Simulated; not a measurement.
## What other settings do to the phonons of CsBr (model cell, started as zinc blende)

Which inputs matter for the phonons of CsBr (model cell, started as zinc blende), and which break the run?

Main program and level: unnamed code; DFT PBEsol, scalar-relativistic, plane waves, PAW.

The structure was built from a prototype and need not be the compound's stable phase.

## (1) Starting point

Symmetry: F-43m, No. 216, cubic system. The conventional cell has a = 8.017 Å, b = 8.017 Å, c = 8.017 Å, α = 90.00°, β = 90.00°, γ = 90.00°. Nearest to Cs lie 4 Br at 3.47 Å. Nearest to Br lie 4 Cs at 3.47 Å. Farther neighbours and most contacts between anions are not listed.

## (2) Modes at Γ

The cell comes from relaxations at this level that are not shown. The zone centre comes first: it holds the modes that light can see, as far as symmetry allows. The response to a homogeneous field gives the Born charges and the dielectric tensor, and its change with displacement the Raman tensors.

input.yaml reads:

```yaml
crystal:
  lattice:
    - [0.0, 4.0086544917, 4.0086544917]
    - [4.0086544917, 0.0, 4.0086544917]
    - [4.0086544917, 4.0086544917, 0.0]
  atoms:
    - { symbol: Cs, position: [0.0, 0.0, 0.0] }
    - { symbol: Br, position: [0.25, 0.25, 0.25] }
kpoints:
  mp_grid: { grid: [6, 6, 6] }
hamiltonian:
  xc: pbesol
scf:
  occupations: { method: fixed }
output:
  eigenvalues: true
phonons:
  method: dfpt
  dielectric: true
  rigid_motions: translations
  raman: true
```

Launch:

```sh
$ dft run input.yaml --threads 4 --pin off --max-ram 7168MiB --backend cpu --events-out ev --progress --plain --runs-dir out
```

Numbers of over 12 decimals in the logs are rounded to 6 here.

The program printed:

```text
Engine: dft, aarch64-unknown-linux-gnu
Pseudopotentials: kind: paw
Pseudopotential: Cs, paw, valence charge 9, recommended cutoff 420 eV (normal), Cs.paw
Pseudopotential: Br, paw, valence charge 7, recommended cutoff 420 eV (normal), Br.paw
Functional definition: PBEsol
  exchange = pbesol_x
  correlation = pbesol_c
Crystal: 2 atoms, lattice volume = 128.833 Å³
Basis set: ecut = 420 eV, 2565 PW (Γ), exchange–correlation on 80×80×80 points (8 copies of the dense FFT grid, shifted against one another)
Bands: 12, of which v1, the nominal top of the filled ones, is band 8 counted from 1 (7 counted from 0)
Symmetry: 24 space group operations
k-points: 46 of 216 (irreducible under 4 space group operations, time reversal used)
Non-local potential: Cs, projectors of the file, l = 0: 3, l = 1: 2, l = 2: 2, l = 3: 2
Non-local potential: Br, projectors of the file, l = 0: 2, l = 1: 2, l = 2: 2
PAW form: soft (Blöchl's): semilocal exchange-correlation on the pseudo side does not see the compensation charge
PAW frozen core: Cs, regenerated for the run's functional, and the local potential with it (the file was generated under x = pbe(κ = 0.804, μ = 0.219515), c = pbe(β = 0.066725))
PAW frozen core: Br, regenerated for the run's functional, and the local potential with it (the file was generated under x = pbe(κ = 0.804, μ = 0.219515), c = pbe(β = 0.066725))
PAW one-centre angular grid: Cs, 194 points (default); XC on 64 Gauss nodes
PAW one-centre angular grid: Br, 110 points (default); XC on 64 Gauss nodes
Initial density: superposition of atomic densities (neutral atoms: chi_scale 0, normalization atom), corrected by the library's trained network
Initial wavefunctions: pseudopotential atomic-orbital guess
Functional: x = pbesol(κ = 0.804, μ = 0.123457), c = pbesol(β = 0.046)
SCF iter   1: F=—  HF=-8325.630208 eV  |F-HF|=—  |Δ(HF+E_count)|=         —  Δρ=8.20e-4  dr2=8.87e-4  ethr=1.77e-3  ⟨swp⟩=6.0  Hψ=3233  notcnv=0  defer=85
preconditioner: auto → none  [insulator: Δε(μ)=4.075 eV  Ē_g=11.141 eV  n_scr=14 (ndim 8)  ℏωp=12.2 eV  f_vac=0.298  ε∞_Penn≈2.2]
SCF iter   2: F=—  HF=-8325.630390 eV  |F-HF|=—  |Δ(HF+E_count)|=   1.82e-4  Δρ=3.83e-4  dr2=9.29e-5  ethr=5.55e-6  ⟨swp⟩=3.8  Hψ=1613  notcnv=0  defer=87
SCF iter   3: F=—  HF=-8325.630532 eV  |F-HF|=—  |Δ(HF+E_count)|=   1.42e-4  Δρ=1.20e-4  dr2=1.25e-5  ethr=5.81e-7  ⟨swp⟩=2.7  Hψ=956  notcnv=0  defer=87
SCF iter   4: F=—  HF=-8325.630557 eV  |F-HF|=—  |Δ(HF+E_count)|=   2.54e-5  Δρ=1.54e-5  dr2=1.59e-7  ethr=7.78e-8  ⟨swp⟩=2.2  Hψ=917  notcnv=0  defer=87
SCF iter   5: F=—  HF=-8325.630559 eV  |F-HF|=—  |Δ(HF+E_count)|=   1.64e-6  Δρ=2.49e-6  dr2=3.45e-9  ethr=9.93e-10  ⟨swp⟩=2.0  Hψ=900  notcnv=0  defer=41
SCF iter   6: F=-8325.630559 eV  HF=-8325.630559 eV  |F-HF|=2.71e-10  |Δ(HF+E_count)|=   3.73e-8  Δρ=1.74e-7  dr2=2.15e-11  ethr=1.00e-12  ⟨swp⟩=9.7  Hψ=4827  notcnv=0
SCF 1 converged in 6 iterations: F = -8325.630559 eV  dr2 = 2.15e-11
  greatest PAW one-centre occupation: 0.926 electrons in one spin orbital (limit 2), on the Cs atom at site 0 (counted from 0), in its partial waves of l = 0
NSCF: frozen V_eff on 2 k-points
DFPT response loops at Γ: preconditioner auto → none (the input reference at scf.mixing.eps_inf says where Resta's filter doesn't serve); β = 0.50; Broyden in place of MSR1
── the response to a field inside a basis, on 6×6×6 k-points: an SCF that follows is theirs, and a resumed run solves both again ──
Bands: 9, of which v1, the nominal top of the filled ones, is band 8 counted from 1 (7 counted from 0)
k-points: 28 of 216 (irreducible under 6 space group operations, time reversal used)
Initial density: handed on by an earlier stage of this run
Initial wavefunctions: pseudopotential atomic-orbital guess (no wavefunctions were taken with the density)
Eigensolver: Dense (28 Hₖ)
SCF iter   1: F=—  HF=-8325.629651 eV  |F-HF|=—  |Δ(HF+E_count)|=         —  Δρ=1.81e-5  dr2=9.70e-8  ethr=1.00e-1
preconditioner: auto → none  [insulator: Δε(μ)=4.208 eV  Ē_g=10.029 eV  n_scr=14 (ndim 8)  ℏωp=12.2 eV  f_vac=0.297  ε∞_Penn≈2.5]
SCF iter   2: F=—  HF=-8325.629652 eV  |F-HF|=—  |Δ(HF+E_count)|=   5.78e-7  Δρ=9.03e-6  dr2=2.37e-8  ethr=6.06e-10
SCF iter   3: F=-8325.629652 eV  HF=-8325.629652 eV  |F-HF|=1.11e-10  |Δ(HF+E_count)|=   2.02e-7  Δρ=2.02e-7  dr2=3.06e-11  ethr=1.48e-10
SCF 1 converged in 3 iterations: F = -8325.629652 eV  dr2 = 3.06e-11
DFPT response loops at Γ: mixed as the last ones told, above
DFPT response loops at Γ: mixed as the last ones told, above
DFPT response loops at Γ: mixed as the last ones told, above
SCF converged after 6 iterations
Free energy (F): -8325.630559 eV
Harris-Foulkes:  -8325.630559 eV  (|F-HF|=2.71e-10)
Internal energy: -8325.630559 eV  (E = F + TS)
E sigma→0 (E₀):  -8325.630559 eV
Fermi energy:    -0.570960 eV
--- Per-component energies (eV) ---
  E_band       = -110.827787
  E_kinetic    = 276.837720
  E_local      = -688.959926  (includes V_loc(G=0)·N_el)
  E_nonlocal   = 101.695915
  E_hartree    = 232.028062
  E_xc         = -435.173973
  E_vxc        = -231.125008  (∫ρ·V_xc dr)
  E_paw        = -7186.296253  (= ΣΔE_a)
  E_vpaw       = -33.332687  (= ΣTr[D̂ρ^β])
  E_aug_tail   = -0.000001  (compensation charges beyond the density's cutoff)
  E_ewald      = -625.998531
  E_core_change = 0.236430  (= ΣΔE_core)
  E_smearing   = -0.000000  (= −TS)
  E_closure    = -0.000000  (closes the sum)
  Σ components = -8325.630559   (vs F -8325.630559, Δ=0.00e0)
--- Band table (eV; the first three rows and the last of 46) ---
  k-point 0: bands = [... 4 lower, -6.8452, -0.8103, -0.8103, -0.8103, 3.5309, 6.6230, 6.6230, 7.5689]
  k-point 1: bands = [... 4 lower, -6.8444, -0.8272, -0.7840, -0.7840, 3.8980, 6.4343, 6.4343, 7.2915]
  k-point 2: bands = [... 4 lower, -6.8448, -0.8278, -0.7326, -0.7326, 4.7173, 6.3794, 6.3794, 6.5359]
  k-point 45: bands = [... 4 lower, -6.7600, -0.8688, -0.6918, -0.6071, 5.1894, 5.6228, 6.7482, 6.9651]
--- Phonons (Γ-DFPT): 2 representative perturbations + reference, on 46 of 216 k-points (Σ response iterations 6) ---
  k mesh reduced under 4 symmetry operations, with k and −k counted as one. Each operation leaves every solved perturbation unchanged. A smaller set is not considered because the run solves the response to a homogeneous field
  ASR residual: 1.253e-4 → 0.000e0 eV/Å²; symmetrization residual: 4.564e-6 eV/Å²
  ASR residual per site (eV/Å²): 1.25e-4 5.23e-5
  Γ frequencies (cm⁻¹): 0.00 0.00 0.00 79.85 79.85 79.85
  ε∞ (high-frequency dielectric tensor):
        2.098213     0.000000    -0.000000
       -0.000000     2.098213     0.000000
        0.000000    -0.000000     2.098213
  ε⁰ (static dielectric tensor: ions relaxed, cell fixed):
        3.611858    -0.000000    -0.000000
       -0.000000     3.611858    -0.000000
        0.000000    -0.000000     3.611858
  ε⁰ − ε∞ (ionic part):
        1.513645    -0.000000    -0.000000
       -0.000000     1.513645    -0.000000
       -0.000000    -0.000000     1.513645
  softest optical mode at Γ: 79.85 cm⁻¹; the repairs (sum rule, projections) moved no ω² at Γ by more than (0.59 cm⁻¹)²
  Born effective charges Z* (e; rows j = field, columns β = displacement):
    site 0:
         1.12296    0.00000    0.00000
        -0.00000    1.12296   -0.00000
        -0.00000   -0.00000    1.12296
    site 1:
        -1.12296   -0.00000   -0.00000
         0.00000   -1.12296    0.00000
         0.00000    0.00000   -1.12296
  Z* charge neutrality: 5.718e-6 e pre-enforcement
  k-mesh period / interband length: 34.0 Å / 1.14 Å = 29.71 at k = (0.0000, 0.0000, 0.0000), direct gap 4.341 eV — 14 or more, which is no proof of convergence
  Raman tensors (in the event stream and the table raman_tensors.tsv): an entry may err by 6.0e-4 Å², one of the second-order susceptibility by 1.3e-3 pm/V (basis, points and sum rule); their sum over the sites missed zero by 4.668e-5 Å² ahead of its enforcement
  optical modes at Γ without the LO–TO term, one row a degenerate level:
      ω (cm⁻¹)  modes    IR ((D/Å)²/amu)  static Raman (Å⁴/amu)  depolarisation
         79.85      3             1.7490                 8.8580           0.750
  optical modes at Γ + LO–TO along q̂ = [1.0000, 0.0000, 0.0000]:
      ω (cm⁻¹)  modes    IR ((D/Å)²/amu)  static Raman (Å⁴/amu)  depolarisation
         79.85      2             1.1660                 5.9053           0.750
        104.77      1             0.5830                 1.2619           0.750
  optical modes at Γ + LO–TO along q̂ = [0.0000, 1.0000, 0.0000]:
      ω (cm⁻¹)  modes    IR ((D/Å)²/amu)  static Raman (Å⁴/amu)  depolarisation
         79.85      2             1.1660                 5.9053           0.750
        104.77      1             0.5830                 1.2619           0.750
  optical modes at Γ + LO–TO along q̂ = [0.0000, 0.0000, 1.0000]:
      ω (cm⁻¹)  modes    IR ((D/Å)²/amu)  static Raman (Å⁴/amu)  depolarisation
         79.85      2             1.1660                 5.9053           0.750
        104.77      1             0.5830                 1.2619           0.750
```

It took 67 s on 4 threads of Arm Neoverse V2, shared host; peak memory 0.98 GiB; 4.3 min of CPU time.

Reading the cycles: dr2 is the Hartree energy of the density residual (eV), the measure of convergence; HF is the Harris–Foulkes estimate of the energy, which meets the free energy F at convergence.

This step gave:

| Item | Value |
| --- | --- |
| gap on the k-mesh | 4.102 eV |
| volume per atom | 64.42 Å³ |
| sum-rule residual before enforcement | 1.25e-4 eV/Å² |
| miss of the charge sum rule | 5.72e-6 e |
| point group | -43m |
| highest optical mode at the zone centre (no LO-TO term) | 79.85 cm⁻¹ |
| lowest optical zone-centre mode | 79.85 cm⁻¹ |
| mean high-frequency dielectric constant | 2.098 |
| largest Born charge (third of the trace) | 1.123 e |
| mean static dielectric constant | 3.612 |
| top of the zone-centre spectrum with the field | 104.8 cm⁻¹ |

Without the LO-TO term. Patterns of degenerate modes are one choice out of their space. The modes at Γ (shares of kinetic energy by element, %):

```tsv
mode	frequency (cm⁻¹)	symmetry	Cs %	Br %
1	0.0	acoustic	62	38
2	0.0	acoustic	62	38
3	0.0	acoustic	62	38
4	79.8	T2	38	62
5	79.8	T2	38	62
6	79.8	T2	38	62
```

Displacements in mode 6 (79.8 cm⁻¹), the largest set to 1:
```
Cs1  0.00 -0.60  0.00
Br2  0.00  1.00  0.00
```

Before it was imposed, the acoustic sum rule was missed by 1.3e-4 eV/Å² and the charge sum rule by 5.7e-6 e. Small misses are needed for a sound result but don't prove that mesh and cutoff are converged. The lowest optical mode is real, 79.8 cm⁻¹.

## (3) Phonons on a q mesh

Stability and thermal properties need the whole zone. Linear response on a 2×2×2 q mesh gives force constants as far as a supercell of that size would, and the tensors from the zone-centre run are typed in so that the long-range dipole term is interpolated apart.

input.yaml, the sections that differ from step 2:

```yaml
phonons:
  method: dfpt
  qmesh: [2, 2, 2]
  temperatures: { t_max: 1000, t_step: 50 }
  qpath:
    path:
      - [[0.0, 0.0, 0.0], [-0.5, -0.5, 0.0], [-0.375, -0.375, 0.25]]
      - [[-0.375, 0.0, 0.375], [0.0, 0.0, 0.0], [0.0, 0.0, 0.5], [-0.5, -0.25, 0.25], [-0.5, -0.5, 0.0]]
    npoints: 10
  non_analytic_term:
    high_frequency_dielectric_tensor: [[2.0982, 0.0, 0.0], [0.0, 2.0982, 0.0], [0.0, 0.0, 2.0982]]
    born_effective_charges:
      - { species: Cs, tensor: [[1.123, 0.0, 0.0], [0.0, 1.123, 0.0], [0.0, 0.0, 1.123]] }
      - { species: Br, tensor: [[-1.123, 0.0, 0.0], [0.0, -1.123, 0.0], [0.0, 0.0, -1.123]] }
    source: "zone-centre run at this cell"
# crystal, kpoints, hamiltonian, scf, output: as in step 2
```

The program printed:

```text
Warning: phonons: the dynamical matrix that this run interpolates holds no multipole term above the dipole-dipole one, and a site of this crystal is no centre of inversion, so its interpolated transverse optical and acoustic branches and sound speeds can stay off near Gamma, and the density of states and the thermodynamics with them. What a run solves at a wave vector of phonons.qpoints, Gamma apart, where the deck admits one, is free of this, and under fd what a larger phonons.supercell samples
[...]
Crystal: 2 atoms, lattice volume = 128.833 Å³
Basis set: ecut = 420 eV, 2565 PW (Γ), exchange–correlation on 80×80×80 points (8 copies of the dense FFT grid, shifted against one another)
Bands: 12, of which v1, the nominal top of the filled ones, is band 8 counted from 1 (7 counted from 0)
Symmetry: 24 space group operations
k-points: 16 of 216 (time reversal used)
[...]
SCF iter   1: F=—  HF=-8325.630181 eV  |F-HF|=—  |Δ(HF+E_count)|=         —  Δρ=8.24e-4  dr2=9.00e-4  ethr=1.77e-3  ⟨swp⟩=6.0  Hψ=1122  notcnv=0  defer=28
[...]
SCF iter   7: F=-8325.630559 eV  HF=-8325.630559 eV  |F-HF|=1.82e-11  |Δ(HF+E_count)|=  2.89e-10  Δρ=3.67e-8  dr2=1.07e-12  ethr=1.00e-12  ⟨swp⟩=10.7  Hψ=1430  notcnv=0
SCF 1 converged in 7 iterations: F = -8325.630559 eV  dr2 = 1.07e-12
[...]
NSCF: frozen V_eff on 16 k-points
[...]
DFPT response loops at q = (0, 0, 0) (fractional): preconditioner auto → none (the input reference at scf.mixing.eps_inf says where Resta's filter doesn't serve); β = 0.50; Broyden in place of MSR1
[...]
SCF converged after 7 iterations
Free energy (F): -8325.630559 eV
[...]
Internal energy: -8325.630559 eV  (E = F + TS)
E sigma→0 (E₀):  -8325.630559 eV
Fermi energy:    -0.570963 eV
[...]
--- Band table (eV; the first three rows and the last of 16) ---
  k-point 0: bands = [... 4 lower, -6.8452, -0.8103, -0.8103, -0.8103, 3.5309, 6.6230, 6.6230, 7.5689]
  k-point 1: bands = [... 4 lower, -6.8444, -0.8272, -0.7840, -0.7840, 3.8980, 6.4343, 6.4343, 7.2915]
  k-point 2: bands = [... 4 lower, -6.8448, -0.8278, -0.7326, -0.7326, 4.7173, 6.3794, 6.3794, 6.5359]
  k-point 15: bands = [... 4 lower, -6.7529, -0.9236, -0.6513, -0.5710, 5.1278, 5.5031, 7.2134, 7.3813]
--- Phonons (Γ-DFPT): 2 representative perturbations + reference (Σ response iterations 6) ---
  ASR residual: 3.432e-5 → 0.000e0 eV/Å²; symmetrization residual: 4.906e-6 eV/Å²
  ASR residual per site (eV/Å²): 8.26e-6 3.43e-5
  Γ frequencies (cm⁻¹): 0.00 0.00 0.00 79.85 79.85 79.85
--- Phonons (arbitrary-q DFPT): 3 irreducible q on the 2×2×2 mesh ---
  q = [0.0000, 0.0000, 0.0000] (star 1, of the zone-centre solve; hermiticity 8.39e-6, symmetrization 2.05e-13): 0.00 0.00 0.00 79.85 79.85 79.85
  q = [0.0000, 0.0000, -0.5000] (star 4, 2 solved perturbations on 68 of 216 k-point pairs; hermiticity 2.44e-6, symmetrization 2.56e-13): 11.80 11.80 61.48 79.04 79.04 80.01
  q = [0.0000, -0.5000, -0.5000] (star 3, 4 solved perturbations in 152 linear systems a pass and spin channel, the states on 46 of 216 k-point pairs; hermiticity 3.74e-6, symmetrization 2.60e-13): 22.24 22.24 63.70 78.05 78.05 78.24
  sum rule: each row above includes the acoustic sum rule's correction from the zone centre's row sums; it moved no ω² by more than (0.34 cm⁻¹)²
  mesh force constants: q→R imaginary residual 1.59e-17; ASR residual 3.432e-5 → 0.000e0 eV/Å²; symmetrization residual 1.110e-15 eV/Å²
  interpolated dispersion: 63 rows × 6 modes
  density of states and harmonic sums: on the 14×14×14 q-mesh, interpolated from the force constants of a 2×2×2 supercell (with the dipole–dipole term of supplied tensors)
  largest difference from the sums on the solved wave vectors: F 8.64e-2 eV, S 1.19e-4 and C_V 3.22e-5 eV/K
  zero-point energy: 0.020695 eV/cell   skipped modes (ω ≤ 0): 3   left out of the sums: 1.82e-4 of the cell's modes: C_V's classical limit lies that fraction below 3 k_B per atom; for a crystal, a wire or a layer, F and S can be off by more, and a phonons.interpolated_qmesh denser along its periods is the remedy for the sampling
```

The job ended after 15 s (4 threads; peak memory 0.7 GiB; 55 s of CPU time).

This step gave:

```yaml
sum_rule_residual_before_enforcement: 3.43e-5 eV/Å²
lowest_frequency_on_the_path: 0 cm⁻¹
highest_frequency_on_the_path_or_at_a_solved_wavevector: 104.8 cm⁻¹
mean_frequency: 55.7 cm⁻¹
debye_temperature_second_moment: 116 K
logarithmic_mean_frequency: 46 cm⁻¹
lowest_mode_on_the_q_mesh_acoustic_modes_at_gamma_apart: 11.8 cm⁻¹
zero_point_energy_per_atom: 10.35 meV
heat_capacity_at_300_k: 24.75 J/(mol atoms K)
vibrational_entropy_at_300_k: 62.74 J/(mol atoms K)
edges_of_the_widest_gap_between_branches_on_path_and_mesh: 63.7, 70.1 cm⁻¹
```

Frequencies (cm⁻¹) solved at each irreducible wavevector; negative means imaginary. Frequencies by wavevector, by row:

```tsv
q in reciprocal lattice units	star	mode 1	mode 2	mode 3	mode 4	mode 5	mode 6
0 0 0	1	0	0	0	79.8	79.8	79.8
0 0 -0.5	4	11.8	11.8	61.5	79	79	80
0 -0.5 -0.5	3	22.2	22.2	63.7	78	78	78.2
```

Symmetry leaves 3 wavevectors to solve. The lowest mode among them, the acoustic zeros apart, lies at q = (0, 0, -0.5) and is real, 11.8 cm⁻¹.

(Continued in part 2 of 2.)

[Logs are printed without paths, hosts, clocks, repeated set-up lines and the standing remarks that a program may print on its own settings, such as how far it seeks lower states.]

[Hosts, paths, dates, database ids (printed as entryN), source tags and the programs' standing remarks are cut or masked in the printed files.]
